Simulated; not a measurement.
# Scatterers in a linear Hf chain

Which defect blocks the current most, and in which spin?

Program: an electronic-structure code. Level of theory: DFT PBE, plane waves, PAW; relaxation of a chain's period, in the first sound run; inputs show where later runs differ. Results are calculated unless marked as measured.

**1. Set-up**

The cell holds 1 atom: 1 Hf. Its edges and angles: a = 7.500 Å, b = 7.500 Å, c = 3.255 Å, α = 90.0°, β = 90.0°, γ = 90.0°. Vacuum lies along a and b. The structure's axis is c.

**2. Relaxation of atoms and period**

Band widths follow the bond lengths, so the chain is relaxed first. The atoms and the third cell vector are free; the box across stays fixed as vacuum. Moments are seeded so that a magnetic state can form if it lies lower. A Fermi-Dirac smearing is set since the result may be a metal. The pressure printed is a third of the stress's trace over the whole box, vacuum included; only the stress along the axis is relaxed.

File input.yaml:

```yaml
crystal:
  lattice:
    - [7.5, 0.0, 0.0]
    - [0.0, 7.5, 0.0]
    - [0.0, 0.0, 3.255]
  atoms:
    - { symbol: Hf, position: [0.5, 0.5, 0.0], spin: 1.0 }
magnetization:
  spin_polarized: true
kpoints:
  mp_grid: { grid: [1, 1, 25] }
scf:
  occupations: { method: fermi_dirac, width: 0.05 }
hamiltonian:
  xc: pbe
relax:
  cell: { fix: [a, b, alpha, beta, gamma] }
  max_steps: 60
```

On the command line:

```bash
> dft run input.yaml --threads 4 --pin off --max-ram 8192MiB --backend cpu --events-out ev --progress --plain --runs-dir out
```

Numbers of over 12 decimals in the logs are rounded to 6 here.

Log:

```text
Engine: dft, aarch64-unknown-linux-gnu
Pseudopotentials: kind: paw
Pseudopotential: Hf, paw, valence charge 26, recommended cutoff 420 eV (normal), Hf.paw
Functional definition: PBE
  parameter kappa = 0.804
  parameter beta = 0.066725
  exchange = pbe_x(kappa = kappa, mu = beta*pi^2/3)
  correlation = pbe_c(beta = beta)
Crystal: 1 atoms, lattice volume = 183.094 Å³
Basis set: ecut = 420 eV, 3587 PW (Γ), exchange–correlation on 108×108×48 points (8 copies of the dense FFT grid, shifted against one another)
Bands: 18, of which v1, the nominal top of the filled ones, is band 13 counted from 1 (12 counted from 0)
Symmetry: 16 space group operations
Space group: P4/mmm (ITA 123), of the structure as read, at distance tolerance 5.7e-5 Å
Magnetic group: BNS 123.339 (UNI 999), of the structure as read, at distance tolerance 5.7e-5 Å
k-points: 13 of 25
Non-local potential: Hf, projectors of the file, l = 0: 3, l = 1: 2, l = 2: 2, l = 3: 3
PAW form: soft (Blöchl's): semilocal exchange-correlation on the pseudo side does not see the compensation charge
PAW one-centre angular grid: Hf, 590 points (default); XC on 64 Gauss nodes
Initial density: superposition of atomic densities (neutral atoms: chi_scale 0, normalization atom)
Starting moments: Σ|m| = 1 μB on 1 of 1 site
Initial wavefunctions: pseudopotential atomic-orbital guess
Functional: x = pbe(κ = 0.804, μ = 0.219515), c = pbe(β = 0.066725)
SCF iter   1: F=—  HF=-15716.484122 eV  |F-HF|=—  |Δ(HF+E_count)|=         —  Δρ=1.04e-2 (↑1.04e-2 ↓7.28e-3)  dr2=9.14e-1  dr2_m=1.10e-2  M=1.057 μB ∫|m|=1.057 μB  β_m=0.30  ethr=3.10e-3  ⟨swp⟩=4.8  Hψ=1968  notcnv=0
Mixer restart at iter 1: flushing history
preconditioner: auto → LDOS  [metal: Δε(μ)=0.048 eV  Ē_g=11.971 eV  σ=0.050 eV  W_gap=0.23  n_scr=22 (ndim 8)  ℏωp=11.6 eV  f_vac=0.642  D(μ)=4.92/eV (n_scr^D=30)]
spin=Collinear: LDOS preconditioning applied to the charge; magnetization (m = ρ↑ − ρ↓) channel mixes plain (no charge-response kernel on spin).
SCF iter   2: F=—  HF=-15716.428983 eV  |F-HF|=—  |Δ(HF+E_count)|=   5.51e-2  Δρ=6.89e-3 (↑6.89e-3 ↓5.04e-3)  dr2=4.48e-1  dr2_m=5.14e-3  M=1.089 μB ∫|m|=1.089 μB  β_m=0.59  ethr=3.10e-3  ⟨swp⟩=1.7  Hψ=704  notcnv=0
SCF iter   3: F=—  HF=-15716.358791 eV  |F-HF|=—  |Δ(HF+E_count)|=   7.02e-2  Δρ=2.49e-3 (↑2.45e-3 ↓2.49e-3)  dr2=3.00e-2  dr2_m=1.15e-3  M=1.181 μB ∫|m|=1.181 μB  β_m=0.80  ethr=1.72e-3  ⟨swp⟩=2.1  Hψ=668  notcnv=0
SCF iter   4: F=—  HF=-15716.436070 eV  |F-HF|=—  |Δ(HF+E_count)|=         —  Δρ=2.30e-3 (↑2.30e-3 ↓1.67e-3)  dr2=6.91e-3  dr2_m=4.93e-3  M=1.435 μB ∫|m|=1.435 μB  β_m=0.80  ethr=1.16e-4  ⟨swp⟩=2.3  Hψ=902  notcnv=0
Mixer restart at iter 4: flushing history
SCF iter   5: F=—  HF=-15716.446888 eV  |F-HF|=—  |Δ(HF+E_count)|=   1.08e-2  Δρ=2.01e-3 (↑2.01e-3 ↓1.76e-3)  dr2=3.68e-3  dr2_m=4.50e-3  M=1.612 μB ∫|m|=1.612 μB  β_m=0.80  ethr=2.66e-5  ⟨swp⟩=2.1  Hψ=939  notcnv=0
SCF iter   6: F=—  HF=-15716.454943 eV  |F-HF|=—  |Δ(HF+E_count)|=   8.05e-3  Δρ=2.45e-3 (↑2.45e-3 ↓2.30e-3)  dr2=4.66e-3  dr2_m=8.11e-3  M=1.819 μB ∫|m|=1.819 μB  β_m=0.45  ethr=1.42e-5  ⟨swp⟩=2.5  Hψ=948  notcnv=0
SCF iter   7: F=-15716.481150 eV  HF=-15716.475742 eV  |F-HF|=5.41e-3  |Δ(HF+E_count)|=   2.08e-2  Δρ=3.19e-3 (↑3.05e-3 ↓3.19e-3)  dr2=6.70e-3  dr2_m=1.47e-2  M=2.187 μB ∫|m|=2.187 μB  β_m=0.27  ethr=1.42e-5  ⟨swp⟩=2.0  Hψ=920  notcnv=0
SCF iter   8: F=-15716.496361 eV  HF=-15716.490664 eV  |F-HF|=5.70e-3  |Δ(HF+E_count)|=   1.49e-2  Δρ=2.37e-3 (↑2.37e-3 ↓2.35e-3)  dr2=4.43e-3  dr2_m=8.41e-3  M=2.376 μB ∫|m|=2.376 μB  β_m=0.87  ethr=1.42e-5  ⟨swp⟩=2.0  Hψ=879  notcnv=0
SCF iter   9: F=-15716.502762 eV  HF=-15716.501716 eV  |F-HF|=1.05e-3  |Δ(HF+E_count)|=   1.11e-2  Δρ=9.97e-4 (↑8.31e-4 ↓9.97e-4)  dr2=5.28e-4  dr2_m=1.28e-3  M=2.463 μB ∫|m|=2.463 μB  β_m=0.93  ethr=1.42e-5  ⟨swp⟩=2.0  Hψ=921  notcnv=0
SCF iter  10: F=-15716.503164 eV  HF=-15716.502975 eV  |F-HF|=1.89e-4  |Δ(HF+E_count)|=   1.26e-3  Δρ=7.13e-4 (↑5.73e-4 ↓7.13e-4)  dr2=2.75e-4  dr2_m=6.29e-4  M=2.471 μB ∫|m|=2.471 μB  β_m=0.96  ethr=2.03e-6  ⟨swp⟩=2.6  Hψ=791  notcnv=0
SCF iter  11: F=-15716.503343 eV  HF=-15716.503323 eV  |F-HF|=2.02e-5  |Δ(HF+E_count)|=   3.48e-4  Δρ=1.99e-4 (↑1.21e-4 ↓1.99e-4)  dr2=1.76e-5  dr2_m=4.01e-5  M=2.475 μB ∫|m|=2.475 μB  β_m=0.98  ethr=1.06e-6  ⟨swp⟩=2.0  Hψ=784  notcnv=0
SCF iter  12: F=-15716.503366 eV  HF=-15716.503365 eV  |F-HF|=1.12e-6  |Δ(HF+E_count)|=   4.14e-5  Δρ=2.56e-5 (↑2.28e-5 ↓2.56e-5)  dr2=1.11e-6  dr2_m=6.80e-7  M=2.476 μB ∫|m|=2.476 μB  β_m=0.99  ethr=6.78e-8  ⟨swp⟩=2.4  Hψ=846  notcnv=0
SCF iter  13: F=-15716.503367 eV  HF=-15716.503367 eV  |F-HF|=3.91e-7  |Δ(HF+E_count)|=   1.90e-6  Δρ=1.97e-5 (↑1.97e-5 ↓1.17e-5)  dr2=4.41e-7  dr2_m=3.06e-7  M=2.476 μB ∫|m|=2.476 μB  β_m=1.00  ethr=4.26e-9  ⟨swp⟩=2.1  Hψ=818  notcnv=0
SCF iter  14: F=-15716.503367 eV  HF=-15716.503367 eV  |F-HF|=2.47e-7  |Δ(HF+E_count)|=   3.23e-7  Δρ=1.74e-5 (↑1.74e-5 ↓1.24e-5)  dr2=3.12e-7  dr2_m=3.10e-7  M=2.476 μB ∫|m|=2.476 μB  β_m=0.96  ethr=1.69e-9  ⟨swp⟩=2.6  Hψ=845  notcnv=0
SCF iter  15: F=-15716.503367 eV  HF=-15716.503367 eV  |F-HF|=1.60e-7  |Δ(HF+E_count)|=   2.50e-7  Δρ=1.32e-5 (↑1.32e-5 ↓1.15e-5)  dr2=1.57e-7  dr2_m=2.15e-7  M=2.476 μB ∫|m|=2.476 μB  β_m=0.97  ethr=1.20e-9  ⟨swp⟩=2.5  Hψ=836  notcnv=0
SCF iter  16: F=-15716.503367 eV  HF=-15716.503367 eV  |F-HF|=1.18e-8  |Δ(HF+E_count)|=   2.54e-7  Δρ=2.12e-6 (↑2.12e-6 ↓1.30e-6)  dr2=6.22e-9  dr2_m=2.43e-9  M=2.475 μB ∫|m|=2.475 μB  β_m=0.85  ethr=6.05e-10  ⟨swp⟩=2.0  Hψ=828  notcnv=0
SCF iter  17: F=-15716.503367 eV  HF=-15716.503367 eV  |F-HF|=8.28e-10  |Δ(HF+E_count)|=   3.31e-9  Δρ=6.29e-7 (↑6.29e-7 ↓4.16e-7)  dr2=1.03e-9  dr2_m=2.85e-10  M=2.475 μB ∫|m|=2.475 μB  ethr=2.39e-11  ⟨swp⟩=2.1  Hψ=1661  notcnv=0
at 2 of the mixer's solves, the last at iteration 7, it left a direction of its history that read negative out of its fit and stepped the other way along it
SCF 1 converged in 17 iterations: F = -15716.503367 eV  dr2 = 1.03e-9
  greatest PAW one-centre occupation: 0.999 electrons in one spin orbital (limit 2), on the Hf atom at site 0 (counted from 0), in its partial waves of l = 0
relax step   1: F+E_penalty+E_count = -15716.50336740 eV  Δ(F+E_penalty+E_count) = +0.000e0 eV  max|allowed force component| = 0.000e0 eV/Å  Δτ_max = 0.0000 Å  P = -1.205 GPa  Ω = 183.094 Å³  fix = [a, b, alpha, beta, gamma]  reactions: a -0.323, b -0.323 GPa  (17 SCF iters, dr2 threshold 1.00e-7 eV, accepted)
Crystal: 1 atoms, lattice volume = 174.232 Å³
[...]
WARN: the starting moments were not kept: the SCF closed with an absolute magnetisation of 2.3e-5 μB, where they sum to 1 μB in size (1 site). That is at most 0.1 of that sum. Measured as dr2_m measures the in/out step, that magnetisation stands 5.9e-11 eV from none, at or under the dr2_threshold of 1.0e-7 eV: it is no larger than a step whose dr2_m would equal this threshold. The system may hold no moment; this SCF  [...]
SCF 3 converged in 15 iterations: F = -15716.893998 eV  dr2 = 7.95e-11
relax step   3: F+E_penalty+E_count = -15716.89399760 eV  Δ(F+E_penalty+E_count) = -2.482e-1 eV  max|allowed force component| = 0.000e0 eV/Å  Δτ_max = 0.0000 Å  P = -1.539 GPa  Ω = 165.306 Å³  energy of the carried Pulay correction = +7.454e-4 eV  fix = [a, b, alpha, beta, gamma]  reactions: a -0.341, b -0.341 GPa  (15 SCF iters, dr2 threshold 1.00e-7 eV, accepted)
[...]
relax step   4: F+E_penalty+E_count = -15717.09061968 eV  Δ(F+E_penalty+E_count) = -1.966e-1 eV  max|allowed force component| = 0.000e0 eV/Å  Δτ_max = 0.0000 Å  P = -1.163 GPa  Ω = 156.380 Å³  energy of the carried Pulay correction = +1.140e-3 eV  fix = [a, b, alpha, beta, gamma]  reactions: a -0.345, b -0.345 GPa  (12 SCF iters, dr2 threshold 1.00e-7 eV, accepted)
[...]
relax step   5: F+E_penalty+E_count = -15717.17644064 eV  Δ(F+E_penalty+E_count) = -8.582e-2 eV  max|allowed force component| = 0.000e0 eV/Å  Δτ_max = 0.0000 Å  P = -0.371 GPa  Ω = 147.454 Å³  energy of the carried Pulay correction = +1.550e-3 eV  fix = [a, b, alpha, beta, gamma]  reactions: a -0.374, b -0.374 GPa  (22 SCF iters, dr2 threshold 1.00e-7 eV, accepted)
[...]
relax step   6: F+E_penalty+E_count = -15717.17786700 eV  Δ(F+E_penalty+E_count) = -1.426e-3 eV  max|allowed force component| = 0.000e0 eV/Å  Δτ_max = 0.0000 Å  P = -0.235 GPa  Ω = 146.112 Å³  energy of the carried Pulay correction = +1.613e-3 eV  fix = [a, b, alpha, beta, gamma]  reactions: a -0.377, b -0.377 GPa  (11 SCF iters, dr2 threshold 1.00e-7 eV, accepted)
[...]
relax step   7: F+E_penalty+E_count = -15717.17788346 eV  Δ(F+E_penalty+E_count) = -1.646e-5 eV  max|allowed force component| = 0.000e0 eV/Å  Δτ_max = 0.0000 Å  P = -0.251 GPa  Ω = 146.264 Å³  energy of the carried Pulay correction = +1.606e-3 eV  fix = [a, b, alpha, beta, gamma]  reactions: a -0.377, b -0.377 GPa  (8 SCF iters, dr2 threshold 6.29e-9 eV, accepted)
Basis set: ecut = 420 eV, 2873 PW (Γ), exchange–correlation on 108×108×36 points (8 copies of the dense FFT grid, shifted against one another)
Initial wavefunctions: pseudopotential atomic-orbital guess (no wavefunctions were taken with the density)
iter 1 solved again at ethr=3.72e-8 eV; its pass at ethr=3.10e-3 eV (dr2=9.68e-6 eV) is discarded
SCF iter   1: F=—  HF=-15717.177025 eV  |F-HF|=—  |Δ(HF+E_count)|=         —  Δρ=3.51e-5 (↑3.37e-5 ↓3.51e-5)  dr2=1.05e-6  dr2_m=3.31e-9  M=0.168 μB ∫|m|=0.168 μB  β_m=0.65  ethr=3.72e-8  ⟨swp⟩=4.0  Hψ=3614  notcnv=0
preconditioner: auto → LDOS  [metal: Δε(μ)=0.075 eV  Ē_g=12.050 eV  σ=0.050 eV  W_gap=0.36  n_scr=20 (ndim 8)  ℏωp=13.0 eV  f_vac=0.661  D(μ)=2.59/eV (n_scr^D=12)]
spin=Collinear: LDOS preconditioning applied to the charge; magnetization (m = ρ↑ − ρ↓) channel mixes plain (no charge-response kernel on spin).
SCF iter   2: F=—  HF=-15717.177029 eV  |F-HF|=—  |Δ(HF+E_count)|=   3.45e-6  Δρ=1.99e-5 (↑1.99e-5 ↓1.96e-5)  dr2=1.29e-6  dr2_m=2.50e-9  M=0.168 μB ∫|m|=0.168 μB  β_m=0.38  ethr=4.03e-9  ⟨swp⟩=2.8  Hψ=831  notcnv=0
SCF iter   3: F=—  HF=-15717.177027 eV  |F-HF|=—  |Δ(HF+E_count)|=   1.28e-6  Δρ=1.23e-5 (↑1.20e-5 ↓1.23e-5)  dr2=1.74e-7  dr2_m=1.53e-9  M=0.168 μB ∫|m|=0.168 μB  β_m=0.53  ethr=4.03e-9  ⟨swp⟩=2.1  Hψ=811  notcnv=0
SCF iter   4: F=—  HF=-15717.177028 eV  |F-HF|=—  |Δ(HF+E_count)|=   3.26e-7  Δρ=2.30e-6 (↑2.30e-6 ↓1.96e-6)  dr2=5.37e-9  dr2_m=8.34e-10  M=0.168 μB ∫|m|=0.168 μB  β_m=0.77  ethr=6.69e-10  ⟨swp⟩=2.1  Hψ=781  notcnv=0
SCF iter   5: F=—  HF=-15717.177028 eV  |F-HF|=—  |Δ(HF+E_count)|=   1.65e-8  Δρ=5.92e-7 (↑5.92e-7 ↓4.18e-7)  dr2=4.86e-10  dr2_m=2.62e-10  M=0.168 μB ∫|m|=0.168 μB  β_m=0.88  ethr=2.07e-11  ⟨swp⟩=2.0  Hψ=787  notcnv=0
SCF iter   6: F=—  HF=-15717.177028 eV  |F-HF|=—  |Δ(HF+E_count)|=  9.24e-10  Δρ=3.10e-7 (↑3.10e-7 ↓2.92e-7)  dr2=1.06e-10  dr2_m=1.07e-10  M=0.168 μB ∫|m|=0.168 μB  β_m=0.94  ethr=1.87e-12  ⟨swp⟩=2.1  Hψ=818  notcnv=0
SCF iter   7: F=—  HF=-15717.177028 eV  |F-HF|=—  |Δ(HF+E_count)|=  4.98e-10  Δρ=1.51e-7 (↑1.51e-7 ↓1.05e-7)  dr2=2.94e-11  dr2_m=1.57e-11  M=0.168 μB ∫|m|=0.169 μB  β_m=0.93  ethr=1.00e-12  ⟨swp⟩=2.2  Hψ=812  notcnv=0
SCF iter   8: F=-15717.177028 eV  HF=-15717.177028 eV  |F-HF|=0.00e0  |Δ(HF+E_count)|=  6.91e-11  Δρ=3.90e-8 (↑3.90e-8 ↓2.44e-8)  dr2=6.15e-12  dr2_m=6.44e-13  M=0.168 μB ∫|m|=0.169 μB  ethr=1.00e-12  ⟨swp⟩=4.3  Hψ=2344  notcnv=0
SCF 8 converged in 8 iterations: F = -15717.177028 eV  dr2 = 6.15e-12
relax step   8: F+E_penalty+E_count = -15717.17702782 eV  Δ(F+E_penalty+E_count) = +8.556e-4 eV  max|allowed force component| = 0.000e0 eV/Å  Δτ_max = 0.0000 Å  P = -0.255 GPa  Ω = 146.264 Å³  fix = [a, b, alpha, beta, gamma]  reactions: a -0.380, b -0.380 GPa  stress off target by 4.91e-3 GPa on what of the cell is left free  SCF on the basis re-selected at this cell (its energy is not comparable with the rows above)  (8 SCF iters)
basis re-selected at this cell: Δ(F+E_penalty+E_count) = +8.556e-4 eV, ΔP = -0.003 GPa vs the last step (what re-selecting the basis moved, of the pressure what is left beyond the Pulay correction that the steps carried, after the strain that the cell walked since its last selection, with what the two solves' SCF thresholds leave and, on support functions, any second-order correction that the steps lacked; it is no measure of the basis error at this ecutwfc). The dense FFT grid was sized anew with the basis: this SCF ran on 54×54×18 points, the steps before it on 54×54×24, so part of this shift can come from that change (see relax.cell in the input reference). [rest of the remark cut]
SCF converged after 8 iterations
Magnetization: 0.1685 μB (13.0842 up, 12.9158 down)
Absolute magnetization: 0.1694 μB (∫|ρ↑−ρ↓|, with the PAW one-centre terms)
Spin contamination: 0.0007 ħ² per cell (⟨S²⟩ above its minimum at these occupations)
Per-site moments (μB) at R_I (Å): [(0.063028, 1.072600)]
Free energy (F): -15717.177028 eV
Harris-Foulkes:  -15717.177028 eV  (|F-HF|=0.00e0)
Internal energy: -15717.155001 eV  (E = F + TS)
E sigma→0 (E₀):  -15717.166015 eV
Entropy (-TS):   -0.022027 eV (-22.027 meV/atom)
Fermi energy:    0.372982 eV
--- Per-component energies (eV) ---
  E_band       = -484.090536
  E_kinetic    = 425.903339
  E_local      = -11772.778754  (includes V_loc(G=0)·N_el)
  E_nonlocal   = -1244.502470
  E_hartree    = 5474.325624
  E_xc         = -297.834906
  E_vxc        = -263.012714  (∫ρ·V_xc dr)
  E_paw        = -6927.759997  (= ΣΔE_a)
  E_vpaw       = 1421.649148  (= ΣTr[D̂ρ^β])
  E_aug_tail   = -0.000001  (compensation charges beyond the density's cutoff)
  E_ewald      = -1374.507836
  E_smearing   = -0.022027  (= −TS)
  E_closure    = 0.000000  (closes the sum)
  Σ components = -15717.177028   (vs F -15717.177028, Δ=0.00e0)
--- Forces (eV/Å), atoms counted from 1 ---
  atom   1  Hf     0.00000000     0.00000000     0.00000000
  max |Σ_I F_I| component: 0.00e0 eV/Å
--- Stress (GPa, compression-positive) ---
       -0.379568       0.000000       0.000000
        0.000000      -0.379568       0.000000
        0.000000       0.000000      -0.004912
  P = ⅓ Tr σ = -0.2547 GPa (-2.547 kbar)
--- Relaxed structure (7 steps of the walk, 7 accepted, 1 SCFs on fresh bases) ---
  F+E_penalty+E_count = -15717.17702782 eV   max|allowed force component| = 0.000e0 eV/Å   (the final SCF, on the basis selected at the relaxed cell)
  cell:  # Å, volume = 146.2636 Å³
    - [7.5, 0.0, 0.0]
    - [0.0, 7.5, 0.0]
    - [0.0, 0.0, 2.600243]
  atoms:
    - { symbol: Hf, position: [0.5, 0.5, 0.0] }
```

It took 34 s on 4 threads of Arm Neoverse N1, shared host; peak memory 0.49 GiB; 2.1 min of CPU time.

Relaxation path:

| step | energy less that of the first step (eV) | largest force component (eV/Å) | pressure (GPa) | volume (Å³) |
| --- | --- | --- | --- | --- |
| 1 | 0.0000 | 0.0000 | -1.20 | 183.09 |
| 2 | -0.1424 | 0.0000 | -0.91 | 174.23 |
| 3 | -0.3906 | 0.0000 | -1.54 | 165.31 |
| 4 | -0.5873 | 0.0000 | -1.16 | 156.38 |
| 5 | -0.6731 | 0.0000 | -0.37 | 147.45 |
| 6 | -0.6745 | 0.0000 | -0.23 | 146.11 |
| 7 | -0.6745 | 0.0000 | -0.25 | 146.26 |
| 8* | -0.6737 | 0.0000 | -0.25 | 146.26 |

Relaxation steps marked * repeat the geometry before them on a plane-wave basis chosen anew for their cell, so energy and pressure can jump there.

| cell as run | before | after | change |
| --- | --- | --- | --- |
| c (Å) | 3.255 | 2.600 | -20.1 % |

The relaxed structure:

```xyz
1
Lattice="7.5000 0.0000 0.0000 0.0000 7.5000 0.0000 0.0000 0.0000 2.6002" Properties=species:S:1:pos:R:3
Hf    3.7500    3.7500    0.0000
```

This step gave:

```yaml
energy_at_zero_smearing: -15717.1660 eV
total_moment: 0.1685 μB
absolute_moment: 0.1694 μB
cell_length_along_the_wire: 2.600 Å
```

The cell's length comes to 2.600 Å with an absolute moment of 0.17 μB a cell. That is -20 % against the start, more than a small adjustment.

The cell shrank by 20.1 % in its periodic edges.

[end of part 1 of 6]

[Logs are printed without paths, hosts, clocks, repeated set-up lines and the standing remarks that a program may print on its own settings, such as how far it seeks lower states.]

[Hosts, paths, dates, database ids (printed as entryN), source tags and the programs' standing remarks are cut or masked in the printed files.]
